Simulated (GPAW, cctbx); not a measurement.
# By hand: from a DFT structure factor to an extinction distance in MnS

MnS, P6_3mc (no. 186), a = 4.0135 Å, b = 4.0135 Å, c = 6.4634 Å, α = 90.00°, β = 90.00°, γ = 120.00°.

```
atom  mult.    x    y       z
 Mn1      2  1/3  2/3  0.9988
  S1      2  1/3  2/3  0.3781
```

The structure was built from the wurtzite structure type, with a starting volume within about 10 % of a database entry's, and then relaxed; it need not be the stable form.

A DFT run (GPAW, PBE, 450 eV, 6×6×3 k-points (along the axes of the calculation cell), Fermi–Dirac width 0.05 eV, spin-polarised) gives the static X-ray structure factor of 100 as 34.087 e for the conventional cell; superposed free atoms give 33.761 e. **Problem.** Find the Fourier component V of the crystal potential and the two-beam extinction distance at 300 kV in both cases.

**1. Geometry**

The cell volume is Ω = 90.17 Å³ and d(100) = 3.4758 Å, so g = 1/d = 0.2877 Å⁻¹.

**2. The nuclei**

Electrons feel nuclei as well as electrons, so the nuclear charges are summed with the same phases.

Phase sums Σ exp(2πi h·x), turned so that the total is real and positive: Mn +1.000, S +1.000. Then F_Z = 25 × (+1.000) + 16 × (+1.000) = 41.00 e. The electron term has the same sign for this reflection.

**3. Mott–Bethe**

Poisson's equation, term by term, gives V = (e/4πε₀)(F_Z − F)/(πΩg²), with e/4πε₀ = 14.3996 V Å.

The prefactor is 14.3996 × 3.4758²/(π × 90.17) = 0.61414 V per electron. Free atoms: (41.00 − 33.761) × 0.61414 = 4.446 V. Crystal: (41.00 − 34.087) × 0.61414 = 4.245 V. F changes by +0.97 % and V by -4.5 %: the same 0.33 e is measured against F_Z − F = 7.2 e in place of F = 33.8 e.

**4. Extinction distance**

In the two-beam case ξ = 1/(λU) with U = 2γm₀eV/h², that is ξ = 150.41 V Å²/(γλV).

At 300 kV, λ = 0.01969 Å and γ = 1.5871. Free atoms: ξ = 1083 Å. Crystal: ξ = 1134 Å. The thickness fringes go as sin²(πt/ξ), so the two patterns slip by a quarter of a period when t|1/ξ₁ − 1/ξ₀| = 1/4, at t ≈ 601 nm. Thermal motion, absorption and many-beam coupling, left out here, change a real pattern.

**5. Answer**

V(100) is 4.25 V against 4.45 V, and ξ is 1134 against 1083 Å. Limits: static atoms, two beams; a ferromagnetic start is the only order tried, and the real ground state may be antiferromagnetic or insulating; no Hubbard U on Mn.

Run times and hardware (MnS), on shared hosts:

| program | run | level | atoms | k-mesh | cutoff | hardware | wall time |
| --- | --- | --- | --- | --- | --- | --- | --- |
| GPAW | relaxation | PBE, spin-polarised | 4 | 4×4×3 | 570 eV | 4 MPI ranks of Arm Neoverse V1 | 2.1 min |
| GPAW | SCF and density | PBE, spin-polarised | 4 | 6×6×3 | 450 eV | 4 MPI ranks of Arm Neoverse V1 | 13 s |
| cctbx | structure factors | – | – | – | – | 1 thread of Arm Neoverse V1 | 0.29 s |

Each time is that of one step. Some steps read the files of earlier runs, which need not all be listed here.

[Outputs are excerpts: Python notices, other lines and further rows are left out; steps that failed or that the build refused (PBEsol, TPSS) are not shown.]

[Logs are printed without paths, hosts, clocks, repeated set-up lines and the standing remarks that a program may print on its own settings, such as how far it seeks lower states.]
